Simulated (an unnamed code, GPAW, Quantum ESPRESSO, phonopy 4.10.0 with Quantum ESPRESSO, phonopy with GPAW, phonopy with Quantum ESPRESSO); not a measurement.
# RbSbSe3 (Pm-3m): frozen phonons in the unit cell

Aim: the zone-centre modes of RbSbSe3 (Pm-3m) from the forces on displaced atoms, in more than one program.

Main program and level: Quantum ESPRESSO 7.5; DFT PBE, scalar-relativistic, plane waves, PseudoDojo norm-conserving pseudopotentials (first level).

The structure was built from a prototype and need not be the compound's stable phase.

### 1. The structure

It takes space group Pm-3m (No. 221, cubic). Conventional cell: a = 5.316 Å, b = 5.316 Å, c = 5.316 Å, α = 90.00°, β = 90.00°, γ = 90.00°. Nearest to Rb lie 12 Se at 3.76 Å. Sb has 6 Se at 2.66 Å nearest. Nearest to Se lie 2 Sb at 2.66 Å and 4 Rb at 3.76 Å. Farther neighbours and most contacts between anions are not listed.

### 2. A first look

A cheap run with smearing and empty bands tells whether the crystal has a gap, which sets the smearing width and the k meshes later on.

This step: DFT PBE, scalar-relativistic, plane waves, PAW; PAW set soft_1 (unnamed code).

The input, input.yaml:

```yaml
crystal:
  lattice:
    - [5.3156, 0.0, 0.0]
    - [0.0, 5.3156, 0.0]
    - [0.0, 0.0, 5.3156]
  atoms:
    - { symbol: Rb, position: [0.0, 0.0, 0.0] }
    - { symbol: Sb, position: [0.5, 0.5, 0.5] }
    - { symbol: Se, position: [0.5, 0.5, 0.0] }
    - { symbol: Se, position: [0.5, 0.0, 0.5] }
    - { symbol: Se, position: [0.0, 0.5, 0.5] }
kpoints:
  mp_grid: { grid: [4, 4, 4] }
hamiltonian:
  xc: pbe
  pseudopotentials: { kind: paw, paw: { folder: soft_1 } }
scf:
  occupations: { method: gaussian, width: 0.1 }
output:
  forces: true
  stress: true
  eigenvalues: true
```

Command:

```bash
> dft run input.yaml --threads 4 --pin off --max-ram 9216MiB --backend cpu --events-out ev --progress --plain --runs-dir out
```

Numbers of over 12 decimals in the logs are rounded to 6 here.

Log:

```text
Engine: dft, aarch64-unknown-linux-gnu
Pseudopotentials: kind: paw
Pseudopotential: Rb, paw, valence charge 9, recommended cutoff 420 eV (normal), soft_1/Rb.paw
Pseudopotential: Sb, paw, valence charge 15, recommended cutoff 420 eV (normal), soft_1/Sb.paw
Pseudopotential: Se, paw, valence charge 16, recommended cutoff 420 eV (normal), soft_1/Se.paw
Functional definition: PBE
  parameter kappa = 0.804
  parameter beta = 0.066725
  exchange = pbe_x(kappa = kappa, mu = beta*pi^2/3)
  correlation = pbe_c(beta = beta)
Crystal: 5 atoms, lattice volume = 150.195 Å³
Basis set: ecut = 420 eV, 2945 PW (Γ), exchange–correlation on 72×72×72 points (8 copies of the dense FFT grid, shifted against one another)
Bands: 44, of which v1, the nominal top of the filled ones, is band 36 counted from 1 (35 counted from 0)
Symmetry: 48 space group operations
Space group: Pm-3m (ITA 221), of the structure as read, at distance tolerance 5.3e-5 Å
[...]
--- Forces (eV/Å), atoms counted from 1 ---
  atom   1  Rb    -0.00000000     0.00000000     0.00000000
  atom   2  Sb     0.00000000    -0.00000000    -0.00000000
  atom   3  Se    -0.00000000    -0.00000000    -0.00000000
  atom   4  Se     0.00000000    -0.00000000     0.00000000
  atom   5  Se     0.00000000     0.00000000     0.00000000
  max |Σ_I F_I| component: 4.97e-29 eV/Å
--- Stress (GPa, compression-positive) ---
        2.418778      -0.000000       0.000000
        0.000000       2.418778      -0.000000
        0.000000       0.000000       2.418778
  P = ⅓ Tr σ = 2.4188 GPa (24.188 kbar)
--- Band table (eV; the first three rows and the last of 10) ---
  k-point 0: bands = [... 32 lower, 5.5447, 5.5447, 5.7149, 5.7149, 5.7149, 10.1462, 11.0939, 11.0939, ... 3 higher]
  k-point 1: bands = [... 32 lower, 5.2660, 5.3297, 5.4987, 5.6017, 5.6017, 10.9171, 11.1423, 11.3560, ... 3 higher]
  k-point 2: bands = [... 32 lower, 4.9772, 5.1407, 5.5366, 5.5366, 6.3639, 8.0363, 11.8415, 12.1465, ... 3 higher]
  k-point 9: bands = [... 32 lower, 4.9425, 6.6768, 6.6768, 6.6768, 6.8782, 6.8782, 6.8782, 9.0185, ... 3 higher]
[key lines of the parts left out:]
SCF converged after 8 iterations
Free energy (F): -26160.530549 eV
Fermi energy:    6.113083 eV
```

Wall time 1.4 s (4 threads of Arm Neoverse V2, shared host); peak memory 0.48 GiB.

Numbers from this step:

```yaml
pressure: 2.419 GPa
volume_per_atom: 30.04 Å³
gap_on_the_k_mesh: 0 eV
```

No gap opens on this mesh, so smearing is kept; the start stands at 2.4 GPa.

### 3. The level's own cell, Quantum ESPRESSO PBE

A level has its own equilibrium cell, which is sought here; levels that aren't relaxed below take the first one's cell. Plane waves with PseudoDojo NC potentials: the basis doesn't move with the atoms and converges with the cutoff.

This step: DFT PBE, scalar-relativistic, plane waves, PseudoDojo norm-conserving pseudopotentials (Quantum ESPRESSO 7.5).

The input, relax.py:

```python
import os
import numpy as np
from ase.io import read, write
from ase.calculators.espresso import Espresso, EspressoProfile
from ase.constraints import FixSymmetry
from ase.optimize import BFGS
from ase.filters import FrechetCellFilter

def calculator(label):
    return Espresso(profile=EspressoProfile(command='mpirun -n 4 pw.x -nk 4', pseudo_dir=os.path.abspath('pseudo')), directory=label,
                    pseudopotentials={'Rb': 'Rb.upf', 'Sb': 'Sb.upf', 'Se': 'Se.upf'}, kpts=(8, 8, 8),
                    input_data=dict(ecutwfc=90.0, ecutrho=360.0, occupations='smearing', smearing='fd', degauss=0.00735, conv_thr=1e-10,
                                    mixing_beta=0.7, electron_maxstep=200, tprnfor=True, tstress=True, disk_io='none'))

atoms = read('POSCAR')
atoms.set_constraint(FixSymmetry(atoms, symprec=1e-3))
atoms.calc = calculator('relax')
opt = BFGS(FrechetCellFilter(atoms), trajectory='relax.traj')
if not opt.run(fmax=0.002, steps=80):
    raise RuntimeError('relaxation not converged')
print('cell', atoms.cell.cellpar().round(4), 'volume per atom', round(atoms.get_volume() / len(atoms), 4))
```

The input, POSCAR:

```
Rb Sb Se
 1.0000000000000000
     5.3155999999999999    0.0000000000000000    0.0000000000000000
     0.0000000000000000    5.3155999999999999    0.0000000000000000
     0.0000000000000000    0.0000000000000000    5.3155999999999999
 Rb  Sb  Se 
   1   1   3
Direct
  0.0000000000000000  0.0000000000000000  0.0000000000000000
  0.5000000000000000  0.5000000000000000  0.5000000000000000
  0.5000000000000000  0.5000000000000000  0.0000000000000000
  0.5000000000000000  0.0000000000000000  0.5000000000000000
  0.0000000000000000  0.5000000000000000  0.5000000000000000
```

Command:

```bash
> python relax.py
```

Log:

```text
[clock times left out]
Step          Energy          fmax
BFGS:    0   -13108.166383        0.616234
BFGS:    1   -13108.182103        0.572584
BFGS:    2   -13108.288240        0.055242
BFGS:    3   -13108.289401        0.005868
BFGS:    4   -13108.289418        0.000060
cell [ 5.4644  5.4644  5.4644 90.     90.     90.    ] volume per atom 32.6337
```

Step by step:

```
step  energy less that of the first step (eV)  volume (Å³)
   1                                   0.0000       150.20
   2                                  -0.0157       150.99
   3                                  -0.1219       161.82
   4                                  -0.1230       163.03
   5                                  -0.1230       163.17
```

```
conventional cell, symmetrised  before  after  change
                         a (Å)   5.316  5.464  +2.8 %
                         b (Å)   5.316  5.464  +2.8 %
                         c (Å)   5.316  5.464  +2.8 %
              volume (Å³/atom)   30.04  32.63  +8.6 %
```

The relaxed structure:

```xyz
5
Lattice="5.4644 0.0000 0.0000 0.0000 5.4644 0.0000 0.0000 0.0000 5.4644" Properties=species:S:1:pos:R:3 pbc="T T T"
Rb    0.0000    0.0000    0.0000
Sb    2.7322    2.7322    2.7322
Se    2.7322    2.7322    0.0000
Se    2.7322    0.0000    2.7322
Se    0.0000    2.7322    2.7322
```

Numbers from this step:

* volume per atom: 32.63 Å³

The cutoff is raised for this step, since the stress converges more slowly than the forces and a low one would shrink the cell.

### 4. Displaced cells, Quantum ESPRESSO PBE (own cell)

At the zone centre all cells move alike, so single atoms of the unit cell are moved, by 0.02 Å along the few directions that symmetry leaves unlike.

The input, forces.py:

```python
import os
import numpy as np
from ase.io import read, write
from ase.calculators.espresso import Espresso, EspressoProfile
from glob import glob

def calculator(label):
    return Espresso(profile=EspressoProfile(command='mpirun -n 4 pw.x -nk 4', pseudo_dir=os.path.abspath('pseudo')), directory=label,
                    pseudopotentials={'Rb': 'Rb.upf', 'Sb': 'Sb.upf', 'Se': 'Se.upf'}, kpts=(8, 8, 8),
                    input_data=dict(ecutwfc=78.0, ecutrho=312.0, occupations='smearing', smearing='fd', degauss=0.00735, conv_thr=1e-10,
                                    mixing_beta=0.7, electron_maxstep=200, tprnfor=True, tstress=False, disk_io='none'))

forces = []
for name in sorted(glob('POSCAR-*')):
    atoms = read(name, format='vasp')
    atoms.calc = calculator(name.replace('POSCAR', 'disp'))
    forces.append(atoms.get_forces())
    print(name, 'energy', round(atoms.get_potential_energy(), 6), 'eV  largest force', round(float(abs(forces[-1]).max()), 5), 'eV/A', flush=True)
np.save('forces.npy', np.array(forces))
```

The input, POSCAR:

```
Rb Sb Se
 1.0000000000000000
     5.4644396000000004    0.0000000000000000    0.0000000000000000
     0.0000000000000000    5.4644396000000004    0.0000000000000000
     0.0000000000000000    0.0000000000000000    5.4644396000000004
 Rb  Sb  Se 
   1   1   3
Direct
  0.0000000000000000  0.0000000000000000  0.0000000000000000
  0.5000000000000000  0.5000000000000000  0.5000000000000000
  0.5000000000000000  0.5000000000000000  0.0000000000000000
  0.5000000000000000  0.0000000000000000  0.5000000000000000
  0.0000000000000000  0.5000000000000000  0.5000000000000000
```

The input, displace.py:

```python
import phonopy
from phonopy.interface.calculator import read_crystal_structure, write_supercells_with_displacements

cell, info = read_crystal_structure('POSCAR', interface_mode='vasp')
ph = phonopy.Phonopy(cell, supercell_matrix=[1, 1, 1], primitive_matrix='P')
ph.generate_displacements(distance=0.02)
write_supercells_with_displacements('vasp', ph.supercell, ph.supercells_with_displacements)
ph.save('phonopy_disp.yaml')
print(len(ph.supercells_with_displacements), 'displaced supercells of', len(ph.supercell), 'atoms')
```

Command:

```bash
> python displace.py
> python forces.py
```

Log:

```text
POSCAR-001 energy -13108.276375 eV  largest force 0.01354 eV/A
POSCAR-002 energy -13108.276685 eV  largest force 0.01752 eV/A
POSCAR-003 energy -13108.276426 eV  largest force 0.01608 eV/A
```

The largest force components lie between 0.014 and 0.018 eV/Å.

### 5. Force constants by phonopy, Quantum ESPRESSO PBE (own cell)

Forces over shifts give the constants, symmetry fills in the rest, and the drift of the forces is removed so that the acoustic modes vanish at Γ.

The input, phonons.py:

```python
import numpy as np
import phonopy

ph = phonopy.load('phonopy_disp.yaml', produce_fc=False, is_nac=False)
f = np.load('forces.npy')
ph.forces = f - f.mean(axis=1, keepdims=True)
ph.produce_force_constants()
ph.symmetrize_force_constants()
ph.run_qpoints([[0, 0, 0]])
print('THz', np.round(ph.qpoints.frequencies[0], 3))
ph.set_irreps([0, 0, 0], degeneracy_tolerance=0.05)
ph.show_irreps()
```

Command:

```bash
> python phonons.py
```

Log:

```text
THz [-2.061 -2.061 -2.061 -0.937 -0.937 -0.937 -0.     0.     0.     1.561
  1.561  1.561  2.127  2.127  2.127]

-------------------------------
  Irreducible representations
-------------------------------
q-point: [0. 0. 0.]
Point group: m-3m
Point group at q-point: m-3m

Original rotation matrices:

     1         2         3         4         5         6
 --------  --------  --------  --------  --------  --------
  1  0  0  -1  0  0   0 -1  0   0  1  0  -1  0  0   1  0  0
  0  1  0   0 -1  0   1  0  0  -1  0  0   0 -1  0   0  1  0
  0  0  1   0  0 -1   0  0  1   0  0 -1   0  0  1   0  0 -1

     7         8         9        10        11        12
 --------  --------  --------  --------  --------  --------
  0  1  0   0 -1  0   1  0  0  -1  0  0   0 -1  0   0  1  0
 -1  0  0   1  0  0   0 -1  0   0  1  0  -1  0  0   1  0  0
  0  0  1   0  0 -1   0  0 -1   0  0  1   0  0 -1   0  0  1

    13        14        15        16        17        18
 --------  --------  --------  --------  --------  --------
 -1  0  0   1  0  0   0  1  0   0 -1  0   0  0  1   0  0 -1
  0  1  0   0 -1  0   1  0  0  -1  0  0   1  0  0  -1  0  0
  0  0 -1   0  0  1   0  0 -1   0  0  1   0  1  0   0 -1  0

    19        20        21        22        23        24
 --------  --------  --------  --------  --------  --------
  0  0  1   0  0 -1   0  0  1   0  0 -1   0  0  1   0  0 -1
  0 -1  0   0  1  0  -1  0  0   1  0  0   0  1  0   0 -1  0
  1  0  0  -1  0  0   0 -1  0   0  1  0  -1  0  0   1  0  0

    25        26        27        28        29        30
 --------  --------  --------  --------  --------  --------
  0  0 -1   0  0  1   0  0 -1   0  0  1   0  0 -1   0  0  1
  1  0  0  -1  0  0   0 -1  0   0  1  0  -1  0  0   1  0  0
  0 -1  0   0  1  0  -1  0  0   1  0  0   0  1  0   0 -1  0

    31        32        33        34        35        36
 --------  --------  --------  --------  --------  --------
  0  0 -1   0  0  1   0  1  0   0 -1  0   1  0  0  -1  0  0
[...]
37        38        39        40        41        42
 --------  --------  --------  --------  --------  --------
[...]
43        44        45        46        47        48
 --------  --------  --------  --------  --------  --------
[...]
Transformation matrix:

 1.000  0.000  0.000
 0.000  1.000  0.000
 0.000  0.000  1.000

Rotation matrices after transformation matrix:

     E         i        C4        S4       C4^2       sgh
 --------  --------  --------  --------  --------  --------
[...]
C4        S4       C4^2       sgh       C2        sgd
 --------  --------  --------  --------  --------  --------
[...]
C4^2       sgh       C2        sgd       C3        S6
 --------  --------  --------  --------  --------  --------
[...]
C2        sgd       C3        S6        C4        S4
 --------  --------  --------  --------  --------  --------
[...]
C3        S6        C2        sgd       C3        S6
 --------  --------  --------  --------  --------  --------
[...]
C4        S4        C3        S6        C4        S4
 --------  --------  --------  --------  --------  --------
[...]
0  1  0   0 -1  0   0  0  1   0  0 -1   0  0  1   0  0 -1
  1  0  0  -1  0  0   1  0  0  -1  0  0   0 -1  0   0  1  0

    C3        S6        C2        sgd       C3        S6
 --------  --------  --------  --------  --------  --------
  0 -1  0   0  1  0  -1  0  0   1  0  0   0 -1  0   0  1  0
  0  0  1   0  0 -1   0  0  1   0  0 -1   0  0 -1   0  0  1
 -1  0  0   1  0  0   0  1  0   0 -1  0   1  0  0  -1  0  0

    C2        sgd       C3        S6        C4        S4
 --------  --------  --------  --------  --------  --------
 -1  0  0   1  0  0   0  1  0   0 -1  0   1  0  0  -1  0  0
  0  0 -1   0  0  1   0  0 -1   0  0  1   0  0 -1   0  0  1
  0 -1  0   0  1  0  -1  0  0   1  0  0   0  1  0   0 -1  0

Character table:

  1 (  -2.061): T1u
    ( 3,   0.0) ( 3, 180.0) ( 1,   0.0) ( 1, 180.0) ( 1, 180.0) ( 1,   0.0)
    ( 1,   0.0) ( 1, 180.0) ( 1, 180.0) ( 1,   0.0) ( 1, 180.0) ( 1,   0.0)
    ( 1, 180.0) ( 1,   0.0) ( 1, 180.0) ( 1,   0.0) ( 0,   0.0) ( 0,   0.0)
    ( 1, 180.0) ( 1,   0.0) ( 0,   0.0) ( 0,   0.0) ( 1,   0.0) ( 1, 180.0)
    ( 0,   0.0) ( 0,   0.0) ( 1, 180.0) ( 1,   0.0) ( 0,   0.0) ( 0,   0.0)
    ( 1,   0.0) ( 1, 180.0) ( 0,   0.0) ( 0,   0.0) ( 1,   0.0) ( 1, 180.0)
    ( 0,   0.0) ( 0,   0.0) ( 1, 180.0) ( 1,   0.0) ( 0,   0.0) ( 0,   0.0)
    ( 1, 180.0) ( 1,   0.0) ( 0,   0.0) ( 0,   0.0) ( 1,   0.0) ( 1, 180.0)

  4 (  -0.937): T2u
    ( 3,   0.0) ( 3, 180.0) ( 1, 180.0) ( 1,   0.0) ( 1, 180.0) ( 1,   0.0)
    ( 1, 180.0) ( 1,   0.0) ( 1, 180.0) ( 1,   0.0) ( 1,   0.0) ( 1, 180.0)
    ( 1, 180.0) ( 1,   0.0) ( 1,   0.0) ( 1, 180.0) ( 0,   0.0) ( 0,   0.0)
    ( 1,   0.0) ( 1, 180.0) ( 0,   0.0) ( 0,   0.0) ( 1, 180.0) ( 1,   0.0)
    ( 0,   0.0) ( 0,   0.0) ( 1,   0.0) ( 1, 180.0) ( 0,   0.0) ( 0,   0.0)
    ( 1, 180.0) ( 1,   0.0) ( 0,   0.0) ( 0,   0.0) ( 1, 180.0) ( 1,   0.0)
    ( 0,   0.0) ( 0,   0.0) ( 1,   0.0) ( 1, 180.0) ( 0,   0.0) ( 0,   0.0)
    ( 1,   0.0) ( 1, 180.0) ( 0,   0.0) ( 0,   0.0) ( 1, 180.0) ( 1,   0.0)

  7 (  -0.000): T1u
[...]
10 (   1.561): T1u
[...]
13 (   2.127): T1u
    ( 3,   0.0) ( 3, 180.0) ( 1,   0.0) ( 1, 180.0) ( 1, 180.0) ( 1,   0.0)
    ( 1,   0.0) ( 1, 180.0) ( 1, 180.0) ( 1,   0.0) ( 1, 180.0) ( 1,   0.0)
    ( 1, 180.0) ( 1,   0.0) ( 1, 180.0) ( 1,   0.0) ( 0,   0.0) ( 0,   0.0)
    ( 1, 180.0) ( 1,   0.0) ( 0,   0.0) ( 0,   0.0) ( 1,   0.0) ( 1, 180.0)
    ( 0,   0.0) ( 0,   0.0) ( 1, 180.0) ( 1,   0.0) ( 0,   0.0) ( 0,   0.0)
    ( 1,   0.0) ( 1, 180.0) ( 0,   0.0) ( 0,   0.0) ( 1,   0.0) ( 1, 180.0)
    ( 0,   0.0) ( 0,   0.0) ( 1, 180.0) ( 1,   0.0) ( 0,   0.0) ( 0,   0.0)
    ( 1, 180.0) ( 1,   0.0) ( 0,   0.0) ( 0,   0.0) ( 1,   0.0) ( 1, 180.0)
```

Worked out from the results:

- highest optical zone-centre mode (no LO-TO term): 70.96 cm⁻¹
- lowest optical zone-centre mode: -68.75 cm⁻¹

No LO-TO term; unit eigenvectors of the mass-weighted matrix. Modes at Γ, with each element's share of the kinetic energy (negative means imaginary):

```
mode  frequency (cm⁻¹)  symmetry  Rb %  Sb %  Se %
   1             -68.8       T1u     1    57    43
   2             -68.8       T1u     1    57    43
   3             -68.8       T1u     1    57    43
   4             -31.2       T2u     0     0   100
   5             -31.2       T2u     0     0   100
   6             -31.2       T2u     0     0   100
   7               0.0       T1u    19    27    53
   8               0.0       T1u    19    27    53
   9               0.0       T1u    19    27    53
  10              52.1       T1u    79     2    18
  11              52.1       T1u    79     2    18
  12              52.1       T1u    79     2    18
  13              71.0       T1u     1    13    86
  14              71.0       T1u     1    13    86
  15              71.0       T1u     1    13    86
```

Displacements in mode 2 (-68.8 cm⁻¹), the largest set to 1:
```
Rb1  0.00  0.06 -0.12
Sb2  0.00 -0.46  1.00
Se3  0.00  0.35  0.10
Se4  0.00 -0.05 -0.76
Se5  0.00  0.35 -0.76
```

Displacements in mode 15 (71.0 cm⁻¹), the largest set to 1:
```
Rb1  0.00 -0.09  0.10
Sb2  0.00  0.30 -0.34
Se3  0.00  0.25  1.00
Se4  0.00 -0.86 -0.29
Se5  0.00  0.25 -0.29
```

The lowest optical mode at Γ is imaginary, 69i cm⁻¹.

### 6. Forces on displaced atoms, GPAW PBE

Plane waves don't move with the atoms and converge with the cutoff; the PAW setups add fixed atomic parts.

This step: DFT PBE, scalar-relativistic, plane waves, GPAW PAW setups (GPAW 26.7.0).

The input, forces.py:

```python
import os
import numpy as np
from ase.io import read, write
from gpaw import GPAW, PW, FermiDirac
from glob import glob
from ase.parallel import parprint, world

def calculator(label):
    return GPAW(mode=PW(500), xc='PBE', kpts={'size': (8, 8, 8), 'gamma': True}, occupations=FermiDirac(0.1),
                convergence={'forces': 1e-4, 'density': 1e-7}, maxiter=200, txt=label + '.txt')

forces = []
for name in sorted(glob('POSCAR-*')):
    atoms = read(name, format='vasp')
    atoms.calc = calculator(name.replace('POSCAR', 'disp'))
    forces.append(atoms.get_forces())
    parprint(name, 'energy', round(atoms.get_potential_energy(), 6), 'eV  largest force', round(float(abs(forces[-1]).max()), 5), 'eV/A', flush=True)
if world.rank == 0:
    np.save('forces.npy', np.array(forces))
```

POSCAR is that of step 4.

displace.py is that of step 4.

Command:

```bash
> python displace.py
> mpirun -n 4 gpaw python forces.py
```

Log:

```text
POSCAR-001 energy -17.196468 eV  largest force 0.01356 eV/A
POSCAR-002 energy -17.196821 eV  largest force 0.02212 eV/A
POSCAR-003 energy -17.196557 eV  largest force 0.01155 eV/A
```

Numbers from this step:

| Item | Value |
| --- | --- |
| net force left over, by displaced cell | 1.00e-5, 1.00e-5, 0 eV/Å |

The largest force components lie between 0.012 and 0.022 eV/Å.

(Part 1 of 2 ends here.)

[Host names and launcher messages were left out of these logs when they were recorded.]

[Logs are printed without paths, hosts, clocks, repeated set-up lines and the standing remarks that a program may print on its own settings, such as how far it seeks lower states.]

[Hosts, paths, dates, database ids (printed as entryN), source tags and the programs' standing remarks are cut or masked in the printed files.]
